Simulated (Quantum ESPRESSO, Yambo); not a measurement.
Planning a run of Yambo 5.3.0 on BiAs (buckled honeycomb monolayer). The input:

```
HF_and_locXC
gw0
dyson
ppa
em1d
rim_cut
rim_w
RandQpts= 3000000
RandGvec= 100 RL
CUTGeo= "slab z"
RandGvecW= 9 RL
EXXRLvcs= 76 Ry
VXCRLvcs= 304 Ry
Chimod= "HARTREE"
% BndsRnXp
 1 | 40 |
%
NGsBlkXp= 4 Ry
% LongDrXp
 1 | 1 | 0 |
%
% GbndRnge
 1 | 40 |
%
DysSolver= "n"
ExtendOut
PPAPntXp= 27.21138 eV
% QPkrange
 1 | 7 | 11 | 19 |
%
GfnQPdb= "E < ./gw2_fix/ndb.QP"
```

```sh
OMP_NUM_THREADS=1 mpirun -n 4 yambo -F gw3.in -J gw3,gw1_W -C gw3 > gw3.log
```

The stored states that it reads are on a 6×6×1 mesh. The cell holds 2 atoms: 1 As and 1 Bi. Cell: a = 4.005 Å, b = 4.005 Å, c = 14.000 Å, α = 90.0°, β = 90.0°, γ = 120.0°. Vacuum lies along c.

Question: Estimate wall time and host memory on 4 MPI ranks of Arm Neoverse V2, shared host.

It took 1.9 min; on shared hardware allow 56 s to 3.7 min. Peak host memory was 2.6 GiB.

The screening grows as filled bands × empty bands × pairs of k points, times the square of the screening basis for the matrix.

[Paths, hosts, dates, memory and timing lines, banners, echoed tables and standing remarks are left out of the program output.]

[Logs are printed without paths, hosts, clocks, repeated set-up lines and the standing remarks that a program may print on its own settings, such as how far it seeks lower states.]

[Runs of the session that timed out or met a known fault of the program may be left out.]

[Hosts, paths, dates, database ids (printed as entryN), source tags and the programs' standing remarks are cut or masked in the printed files.]

[This study's Quantum ESPRESSO runs used version 7.5.]
